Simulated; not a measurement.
## Al(100) / 2 layers LiH / Al(100): current against voltage

How much leaks through the barrier in Al(100) / 2 layers LiH / Al(100)?

Main program and level: unnamed code; plane-wave DFT, PBE+D3(BJ), PAW files; relaxation of a short slab with its lowest layers held, in the first sound run; inputs show where later runs differ.

## Step 1: The starting structure

The cell holds 12 atoms: 8 Al, 2 H and 2 Li. Cell: a = 2.862 Å, b = 2.862 Å, c = 33.165 Å, α = 90.0°, β = 90.0°, γ = 90.0°. It derives from LiH and Al. Vacuum lies along c.

## Step 2: Relaxation of a short slab

The distances at the junction aren't known in advance. A short slab of four layers a side finds them cheaply; its lowest layers are held. D3(BJ) dispersion is added in case the barrier binds weakly; it also acts between the metal's atoms, where it tends to overbind.

r

The input, input.yaml:

```yaml
crystal:
  lattice:
    - [2.862347037, 0.0, 0.0]
    - [0.0, 2.862347037, 0.0]
    - [0.0, 0.0, 33.165423607]
  atoms:
    - { symbol: Al, position: [0.5, 0.5, 0.180911303] }
    - { symbol: Al, position: [0.0, 0.0, 0.2419382636] }
    - { symbol: Al, position: [0.5, 0.5, 0.3029652242] }
    - { symbol: Al, position: [0.0, 0.0, 0.3639921848] }
    - { symbol: H, position: [0.0, 0.0, 0.4237282986] }
    - { symbol: Li, position: [0.5, 0.5, 0.4237282986] }
    - { symbol: H, position: [0.5, 0.5, 0.4858160499] }
    - { symbol: Li, position: [0.0, 0.0, 0.4858160499] }
    - { symbol: Al, position: [0.5, 0.5, 0.5455521636] }
    - { symbol: Al, position: [0.0, 0.0, 0.6065791243] }
    - { symbol: Al, position: [0.5, 0.5, 0.6676060849] }
    - { symbol: Al, position: [0.0, 0.0, 0.7286330455] }
kpoints:
  mp_grid: { grid: [9, 9, 1] }
hamiltonian:
  xc: pbe
  dispersion: d3bj
scf:
  occupations: { method: fermi_dirac, width: 0.1 }
relax:
  f_tol: 0.03
  max_steps: 80
  constraints: [{ sites: [0, 1] }]
output:
  write_potential: true
  write_density: true
  volumetric_format: npy
```

Command:

```
$ dft run input.yaml --threads 8 --pin off --max-ram 14336MiB --backend cpu --events-out ev --progress --plain --runs-dir out
```

Numbers of over 12 decimals in the logs are rounded to 6 here.

The log of the run:

```text
Warning: crystal.symmetry: narrowed to the stabiliser of the relax constraints — unitary ops 16 → 8; lowered at sites 0, 1, 10, 11 (the operations that carried what is held of a site onto what its image site leaves free; the constrained walk keeps no symmetry that its constraints do not admit)
Engine: dft, aarch64-unknown-linux-gnu
Pseudopotentials: kind: paw
Pseudopotential: Al, paw, valence charge 3, recommended cutoff 420 eV (normal), Al.paw
Pseudopotential: H, paw, valence charge 1, recommended cutoff 420 eV (normal), H.paw
Pseudopotential: Li, paw, valence charge 3, recommended cutoff 420 eV (normal), Li.paw
Functional definition: PBE
  parameter kappa = 0.804
  parameter beta = 0.066725
  exchange = pbe_x(kappa = kappa, mu = beta*pi^2/3)
  correlation = pbe_c(beta = beta)
Crystal: 12 atoms, lattice volume = 271.725 Å³
Basis set: ecut = 420 eV, 5315 PW (Γ), exchange–correlation on 40×40×450 points (8 copies of the dense FFT grid, shifted against one another)
Bands: 28, of which v1, the nominal top of the filled ones, is band 16 counted from 1 (15 counted from 0)
Symmetry: 8 space group operations
k-points: 15 of 81
Non-local potential: Al, projectors of the file, l = 0: 2, l = 1: 2, l = 2: 1
Non-local potential: H, projectors of the file, l = 0: 2, l = 1: 1
Non-local potential: Li, projectors of the file, l = 0: 3, l = 1: 2, l = 2: 1
PAW form: soft (Blöchl's): semilocal exchange-correlation on the pseudo side does not see the compensation charge
PAW one-centre angular grid: Al, 110 points (default); XC on 64 Gauss nodes
PAW one-centre angular grid: H, 110 points (default); XC on 64 Gauss nodes
PAW one-centre angular grid: Li, 110 points (default); XC on 64 Gauss nodes
Initial density: superposition of atomic densities (neutral atoms: chi_scale 0, normalization atom), corrected by the library's trained network
Initial wavefunctions: pseudopotential atomic-orbital guess
Functional: x = pbe(κ = 0.804, μ = 0.219515), c = pbe(β = 0.066725)
SCF iter   1: F=—  HF=-4743.578073 eV  |F-HF|=—  |Δ(HF+E_count)|=         —  Δρ=1.86e-3  dr2=1.68e-1  ethr=1.77e-3  ⟨swp⟩=10.4  Hψ=2911  notcnv=0  defer=4
preconditioner: auto → LDOS  [metal: Δε(μ)=0.015 eV  Ē_g=7.163 eV  σ=0.100 eV  W_gap=0.04  n_scr=20 (ndim 8)  ℏωp=11.9 eV  f_vac=0.318  D(μ)=5.26/eV (n_scr^D=18)  β→1.0]
SCF iter   2: F=—  HF=-4743.574699 eV  |F-HF|=—  |Δ(HF+E_count)|=   3.37e-3  Δρ=4.69e-4  dr2=1.47e-3  ethr=5.25e-4  ⟨swp⟩=1.3  Hψ=558  notcnv=0  defer=16
SCF iter   3: F=—  HF=-4743.575553 eV  |F-HF|=—  |Δ(HF+E_count)|=   8.54e-4  Δρ=1.07e-4  dr2=2.89e-4  ethr=4.60e-6  ⟨swp⟩=2.3  Hψ=653  notcnv=0  defer=16
iter 4 did not close the SCF: its close was put off for the readings that it lacked (scf_convergence_deferred on its scf_iter line)
SCF iter   4: F=-4743.575547 eV  HF=-4743.575549 eV  |F-HF|=2.82e-6  |Δ(HF+E_count)|=   3.78e-6  Δρ=3.35e-5  dr2=5.90e-6  ethr=9.05e-7  ⟨swp⟩=1.9  Hψ=527  notcnv=0  defer=16
iter 5 did not close the SCF: its close was put off for the readings that it lacked (scf_convergence_deferred on its scf_iter line)
SCF iter   5: F=-4743.575549 eV  HF=-4743.575549 eV  |F-HF|=3.60e-7  |Δ(HF+E_count)|=   7.26e-8  Δρ=7.83e-6  dr2=8.23e-7  ethr=1.84e-8  ⟨swp⟩=2.4  Hψ=628  notcnv=0  defer=16
SCF iter   6: F=-4743.575550 eV  HF=-4743.575550 eV  |F-HF|=5.21e-9  |Δ(HF+E_count)|=   2.66e-7  Δρ=1.77e-6  dr2=1.82e-8  ethr=2.57e-9  ⟨swp⟩=8.9  Hψ=2743  notcnv=0
SCF 1 converged in 6 iterations: F = -4743.575550 eV  dr2 = 1.82e-8
  greatest PAW one-centre occupation: 1.000 electrons in one spin orbital (limit 2), on the Li atom at site 5 (counted from 0), in its partial waves of l = 0
relax step   1: F+E_penalty+E_count = -4743.57554954 eV  Δ(F+E_penalty+E_count) = +0.000e0 eV  max|allowed force component| = 2.811e-1 eV/Å  Δτ_max = 0.0000 Å  (6 SCF iters, dr2 threshold 2.25e-5 eV, accepted)
Initial density: handed on by an earlier stage of this run
Initial wavefunctions: those handed on with the density
iter 1 solved again at ethr=4.47e-4 eV; its pass at ethr=3.10e-3 eV (dr2=1.43e-1 eV) is discarded
SCF iter   1: F=—  HF=-4743.629160 eV  |F-HF|=—  |Δ(HF+E_count)|=         —  Δρ=3.03e-3  dr2=1.21e-1  ethr=4.47e-4  ⟨swp⟩=1.2  Hψ=1900  notcnv=0  defer=29
preconditioner: auto → LDOS  [metal: Δε(μ)=0.009 eV  Ē_g=7.135 eV  σ=0.100 eV  W_gap=0.02  n_scr=20 (ndim 8)  ℏωp=11.9 eV  f_vac=0.312  D(μ)=5.35/eV (n_scr^D=18)  β→1.0]
SCF iter   2: F=—  HF=-4743.612730 eV  |F-HF|=—  |Δ(HF+E_count)|=   1.64e-2  Δρ=9.28e-4  dr2=1.21e-2  ethr=3.78e-4  ⟨swp⟩=2.5  Hψ=596  notcnv=0  defer=29
SCF iter   3: F=—  HF=-4743.612436 eV  |F-HF|=—  |Δ(HF+E_count)|=   2.94e-4  Δρ=3.19e-4  dr2=1.22e-3  ethr=3.77e-5  ⟨swp⟩=2.4  Hψ=597  notcnv=0  defer=29
SCF iter   4: F=—  HF=-4743.612537 eV  |F-HF|=—  |Δ(HF+E_count)|=   1.01e-4  Δρ=5.03e-5  dr2=2.66e-5  ethr=3.82e-6  ⟨swp⟩=2.3  Hψ=654  notcnv=0  defer=29
SCF iter   5: F=-4743.612537 eV  HF=-4743.612537 eV  |F-HF|=1.69e-7  |Δ(HF+E_count)|=   4.31e-7  Δρ=1.40e-5  dr2=9.09e-7  ethr=1.54e-8  ⟨swp⟩=11.6  Hψ=3406  notcnv=0
SCF 2 converged in 5 iterations: F = -4743.612537 eV  dr2 = 9.09e-7
  Residual-converged pass: ⟨swp⟩=1.1  Hψ=482  notcnv=0  max |occ|·‖R‖ = 7.0e-9 eV (tolerance 1.0e-8 eV)  dr2=9.09e-7  dr2_onsite=8.40e-9  max |Δocc| = 3.7e-13
relax step   2: F+E_penalty+E_count = -4743.61253738 eV  Δ(F+E_penalty+E_count) = -3.699e-2 eV  max|allowed force component| = 1.100e-1 eV/Å  Δτ_max = 0.1195 Å  (5 SCF iters, dr2 threshold 4.94e-6 eV, accepted)
iter 1 solved again at ethr=6.31e-4 eV; its pass at ethr=3.10e-3 eV (dr2=2.02e-1 eV) is discarded
SCF iter   1: F=—  HF=-4743.645016 eV  |F-HF|=—  |Δ(HF+E_count)|=         —  Δρ=3.09e-3  dr2=1.93e-1  ethr=6.31e-4  ⟨swp⟩=1.1  Hψ=2030  notcnv=0  defer=24
preconditioner: auto → LDOS  [metal: Δε(μ)=0.003 eV  Ē_g=7.110 eV  σ=0.100 eV  W_gap=0.01  n_scr=20 (ndim 8)  ℏωp=11.9 eV  f_vac=0.307  D(μ)=5.22/eV (n_scr^D=18)  β→1.0]
SCF iter   2: F=—  HF=-4743.629610 eV  |F-HF|=—  |Δ(HF+E_count)|=   1.54e-2  Δρ=7.18e-4  dr2=1.55e-2  ethr=6.03e-4  ⟨swp⟩=1.6  Hψ=444  notcnv=0  defer=24
SCF iter   3: F=—  HF=-4743.629095 eV  |F-HF|=—  |Δ(HF+E_count)|=   5.15e-4  Δρ=2.18e-4  dr2=9.03e-4  ethr=4.83e-5  ⟨swp⟩=2.1  Hψ=523  notcnv=0  defer=24
SCF iter   4: F=—  HF=-4743.629014 eV  |F-HF|=—  |Δ(HF+E_count)|=   8.14e-5  Δρ=4.63e-5  dr2=4.19e-5  ethr=2.82e-6  ⟨swp⟩=2.0  Hψ=566  notcnv=0  defer=24
SCF iter   5: F=—  HF=-4743.629443 eV  |F-HF|=—  |Δ(HF+E_count)|=   4.29e-4  Δρ=1.41e-5  dr2=1.37e-6  ethr=1.31e-7  ⟨swp⟩=2.5  Hψ=643  notcnv=0  defer=27
SCF iter   6: F=—  HF=-4743.629443 eV  |F-HF|=—  |Δ(HF+E_count)|=   1.87e-7  Δρ=3.76e-6  dr2=2.12e-7  ethr=3.13e-10  ⟨swp⟩=10.4  Hψ=2718  notcnv=0
SCF iter   7: F=-4743.629443 eV  HF=-4743.629443 eV  |F-HF|=9.78e-10  |Δ(HF+E_count)|=  1.17e-10  Δρ=9.65e-7  dr2=8.02e-9  ethr=3.13e-10  ⟨swp⟩=9.3  Hψ=2346  notcnv=0
SCF 3 converged in 7 iterations: F = -4743.629443 eV  dr2 = 8.02e-9
relax step   3: F+E_penalty+E_count = -4743.62944331 eV  Δ(F+E_penalty+E_count) = -1.691e-2 eV  max|allowed force component| = 5.407e-2 eV/Å  Δτ_max = 0.1509 Å  (7 SCF iters, accepted)
[... from here on, the SCF cycles and remarks between the steps are left out ...]
relax step   4: F+E_penalty+E_count = -4743.63808240 eV  Δ(F+E_penalty+E_count) = -8.639e-3 eV  max|allowed force component| = 4.490e-2 eV/Å  Δτ_max = 0.1951 Å  (7 SCF iters, accepted)
relax step   5: F+E_penalty+E_count = -4743.64247649 eV  Δ(F+E_penalty+E_count) = -4.394e-3 eV  max|allowed force component| = 5.082e-2 eV/Å  Δτ_max = 0.1873 Å  (7 SCF iters, accepted)
relax step   6: F+E_penalty+E_count = -4743.64441523 eV  Δ(F+E_penalty+E_count) = -1.939e-3 eV  max|allowed force component| = 3.841e-2 eV/Å  Δτ_max = 0.0695 Å  (5 SCF iters, dr2 threshold 1.78e-6 eV, accepted)
relax step   7: F+E_penalty+E_count = -4743.64522289 eV  Δ(F+E_penalty+E_count) = -8.077e-4 eV  max|allowed force component| = 2.927e-2 eV/Å  Δτ_max = 0.0485 Å  (6 SCF iters, accepted)
relax step   8: F+E_penalty+E_count = -4743.64414939 eV  Δ(F+E_penalty+E_count) = +1.073e-3 eV  max|allowed force component| = 7.929e-2 eV/Å  Δτ_max = 0.0317 Å  (6 SCF iters, rejected (line search))
relax step   9: F+E_penalty+E_count = -4743.64570877 eV  Δ(F+E_penalty+E_count) = -4.859e-4 eV  max|allowed force component| = 1.237e-2 eV/Å  Δτ_max = 0.0152 Å  (5 SCF iters, accepted)
relax step  10: F+E_penalty+E_count = -4743.64614767 eV  Δ(F+E_penalty+E_count) = -4.389e-4 eV  max|allowed force component| = 1.889e-2 eV/Å  Δτ_max = 0.0285 Å  (5 SCF iters, accepted)
relax step  11: F+E_penalty+E_count = -4743.64626497 eV  Δ(F+E_penalty+E_count) = -1.173e-4 eV  max|allowed force component| = 1.251e-1 eV/Å  Δτ_max = 0.1468 Å  (6 SCF iters, accepted)
relax step  12: F+E_penalty+E_count = -4743.64794129 eV  Δ(F+E_penalty+E_count) = -1.676e-3 eV  max|allowed force component| = 2.990e-2 eV/Å  Δτ_max = 0.0545 Å  (4 SCF iters, dr2 threshold 1.57e-5 eV, accepted)
relax step  13: F+E_penalty+E_count = -4743.64794592 eV  Δ(F+E_penalty+E_count) = -4.629e-6 eV  max|allowed force component| = 3.018e-2 eV/Å  Δτ_max = 0.0000 Å  (3 SCF iters, accepted)
relax step  14: F+E_penalty+E_count = -4743.64898216 eV  Δ(F+E_penalty+E_count) = -1.036e-3 eV  max|allowed force component| = 3.848e-2 eV/Å  Δτ_max = 0.0570 Å  (6 SCF iters, accepted)
relax step  15: F+E_penalty+E_count = -4743.64846232 eV  Δ(F+E_penalty+E_count) = +5.198e-4 eV  max|allowed force component| = 4.440e-2 eV/Å  Δτ_max = 0.0861 Å  (5 SCF iters, dr2 threshold 1.48e-6 eV, rejected (line search))
SCF iter   1: F=—  HF=-4743.652558 eV  |F-HF|=—  |Δ(HF+E_count)|=         —  Δρ=1.83e-3  dr2=3.63e-2  ethr=1.30e-3  ⟨swp⟩=3.0  Hψ=1067  notcnv=0  defer=31
preconditioner: auto → LDOS  [metal: Δε(μ)=0.048 eV  Ē_g=7.030 eV  σ=0.100 eV  W_gap=0.12  n_scr=20 (ndim 8)  ℏωp=11.9 eV  f_vac=0.292  D(μ)=4.75/eV (n_scr^D=18)  β→1.0]
SCF iter   2: F=—  HF=-4743.649461 eV  |F-HF|=—  |Δ(HF+E_count)|=   3.10e-3  Δρ=3.35e-4  dr2=2.69e-3  ethr=1.14e-4  ⟨swp⟩=1.3  Hψ=544  notcnv=0  defer=31
SCF iter   3: F=—  HF=-4743.649271 eV  |F-HF|=—  |Δ(HF+E_count)|=   1.90e-4  Δρ=1.16e-4  dr2=2.21e-4  ethr=8.41e-6  ⟨swp⟩=2.0  Hψ=555  notcnv=0  defer=31
SCF iter   4: F=—  HF=-4743.649255 eV  |F-HF|=—  |Δ(HF+E_count)|=   1.62e-5  Δρ=2.11e-5  dr2=1.02e-5  ethr=6.92e-7  ⟨swp⟩=1.8  Hψ=488  notcnv=0  defer=31
SCF iter   5: F=—  HF=-4743.649547 eV  |F-HF|=—  |Δ(HF+E_count)|=   2.92e-4  Δρ=6.94e-6  dr2=3.66e-7  ethr=3.19e-8  ⟨swp⟩=2.3  Hψ=654  notcnv=0  defer=31
SCF iter   6: F=-4743.649547 eV  HF=-4743.649547 eV  |F-HF|=7.41e-9  |Δ(HF+E_count)|=   9.06e-8  Δρ=1.77e-6  dr2=1.86e-8  ethr=3.13e-10  ⟨swp⟩=10.1  Hψ=2559  notcnv=0
SCF 16 converged in 6 iterations: F = -4743.649547 eV  dr2 = 1.86e-8
relax step  16: F+E_penalty+E_count = -4743.64954690 eV  Δ(F+E_penalty+E_count) = -5.647e-4 eV  max|allowed force component| = 5.019e-3 eV/Å  Δτ_max = 0.0349 Å  (6 SCF iters, accepted)
NSCF: frozen V_eff on 15 k-points
the band table was solved once a step of the walk had ended and its energy, with any forces and stress, was formed, with the checks that follow a solve (3207 applications of the Hamiltonian). They found nothing against the state; the energy, forces and stress were not computed again (output.eigenvalues in the input reference)
WARN: The output density's exchange-correlation potential varies sharply where the density is thin. Do not read a vacuum level from v_tot or v_xc, or from such a field of the output density. On a cell that repeats whose density bears no net charge and no dipole along the vacuum's axis use v_es (v_loc + v_h of the components); under efield.dipole_correction with no amplitude use v_es + v_field, which holds any externa [...]
SCF converged after 6 iterations
Free energy (F): -4743.649547 eV
Harris-Foulkes:  -4743.649547 eV  (|F-HF|=7.41e-9)
Internal energy: -4743.498364 eV  (E = F + TS)
E sigma→0 (E₀):  -4743.573956 eV
Entropy (-TS):   -0.151183 eV (-12.599 meV/atom)
Fermi energy:    2.553768 eV
--- Per-component energies (eV) ---
  E_band       = -220.162535
  E_kinetic    = 244.314173
  E_local      = -9303.517278  (includes V_loc(G=0)·N_el)
  E_nonlocal   = 19.676845
  E_hartree    = 4575.819178
  E_xc         = -352.898695
  E_vxc        = -276.668518  (∫ρ·V_xc dr)
  E_paw        = -3781.243583  (= ΣΔE_a)
  E_vpaw       = -55.601436  (= ΣTr[D̂ρ^β])
  E_aug_tail   = -0.002192  (compensation charges beyond the density's cutoff)
  E_ewald      = 3857.169148
  E_disp       = -2.815962  (pairwise vdW)
  E_smearing   = -0.151183  (= −TS)
  E_closure    = -0.000000  (closes the sum)
  Σ components = -4743.649547   (vs F -4743.649547, Δ=0.00e0)
--- Forces (eV/Å), atoms counted from 1 ---
  atom   1  Al    -0.00000000     0.00000000    -0.08737726
  atom   2  Al     0.00000000     0.00000000     0.08968693
  atom   3  Al     0.00000000     0.00000000     0.00098304
  atom   4  Al     0.00000000     0.00000000     0.00346060
  atom   5  H     -0.00000000    -0.00000000    -0.00191101
  atom   6  Li    -0.00000000     0.00000000    -0.00449618
  atom   7  H     -0.00000000    -0.00000000    -0.00003224
  atom   8  Li    -0.00000000     0.00000000    -0.00301756
  atom   9  Al     0.00000000     0.00000000     0.00122239
  atom  10  Al     0.00000000     0.00000000     0.00299211
  atom  11  Al    -0.00000000    -0.00000000    -0.00501906
  atom  12  Al     0.00000000     0.00000000     0.00351582
  max |Σ_I F_I| component: 7.60e-6 eV/Å
--- Band table (eV; the first three rows and the last of 15) ---
  k-point 0: bands = [... 12 lower, 0.4559, 1.7225, 3.7949, 4.7791, 6.1540, 6.8205, 7.1998, 8.2582, ... 8 higher]
  k-point 1: bands = [... 12 lower, 0.6618, 1.8604, 3.9928, 4.9258, 5.4785, 5.5523, 6.3261, 6.5790, ... 8 higher]
  k-point 2: bands = [... 12 lower, 1.2762, 2.1569, 2.5040, 2.5694, 3.6093, 3.7167, 4.6305, 5.3894, ... 8 higher]
  k-point 14: bands = [... 12 lower, 1.5773, 1.6472, 2.0731, 2.1337, 2.8521, 2.8631, 2.9945, 3.0159, ... 8 higher]
--- Relaxed structure (16 steps of the walk, 14 accepted, 0 SCFs on fresh bases) ---
  F+E_penalty+E_count = -4743.64954690 eV   max|allowed force component| = 5.019e-3 eV/Å
  atoms:
    - { symbol: Al, position: [0.5, 0.5, 0.180911] }
    - { symbol: Al, position: [0.0, 0.0, 0.241938] }
    - { symbol: Al, position: [0.5, 0.5, 0.304832] }
    - { symbol: Al, position: [5.363622564954913e-18, 0, 0.366375] }
    - { symbol: H, position: [7.05496581968812e-18, 0.0, 0.426862] }
    - { symbol: Li, position: [0.5, 0.5, 0.430299] }
    - { symbol: H, position: [0.5, 0.5, 0.486988] }
    - { symbol: Li, position: [1.8581035157672273e-17, 0.0, 0.494070] }
    - { symbol: Al, position: [0.5, 0.5, 0.564686] }
    - { symbol: Al, position: [4.5585179864293427e-17, 0, 0.626829] }
    - { symbol: Al, position: [0.5, 0.5, 0.690105] }
    - { symbol: Al, position: [5.318422279249412e-17, 0, 0.752258] }
```

It took 20 s on 8 threads of Arm Neoverse V1, shared host; peak memory 0.7 GiB; 2.4 min of CPU time.

The steps of the relaxation:

```csv
step,energy less that of the first step (eV),largest force component (eV/Å)
1,0.0000,0.2811
2,-0.0370,0.1100
3,-0.0539,0.0541
4,-0.0625,0.0449
5,-0.0669,0.0508
6,-0.0689,0.0384
7,-0.0697,0.0293
8,-0.0686,0.0793
9,-0.0702,0.0124
10,-0.0706,0.0189
11,-0.0707,0.1251
12,-0.0724,0.0299
13,-0.0724,0.0302
14,-0.0734,0.0385
15,-0.0729,0.0444
16,-0.0740,0.0050
```

Relaxation steps 8, 15 were tried and not accepted.

The atoms that moved most (Å):

```csv
atom,dx,dy,dz,length
Al12,0.000,0.000,0.784,0.784
Al11,0.000,0.000,0.746,0.746
Al10,0.000,0.000,0.672,0.672
Al9,0.000,0.000,0.635,0.635
Li8,0.000,0.000,0.274,0.274
Li6,0.000,0.000,0.218,0.218
H5,0.000,0.000,0.104,0.104
Al4,0.000,0.000,0.079,0.079
```

Numbers from this step:

```
free energy             : -4743.6495 eV
energy at zero smearing : -4743.5740 eV
Fermi energy            : 2.554 eV
```

The largest force component on a free atom ends at 0.0050 eV/Å, under the tolerance of 0.03, after 16 steps.

(Continued in part 2 of 2.)

[Logs are printed without paths, hosts, clocks, repeated set-up lines and the standing remarks that a program may print on its own settings, such as how far it seeks lower states.]

[Hosts, paths, dates, database ids (printed as entryN), source tags and the programs' standing remarks are cut or masked in the printed files.]
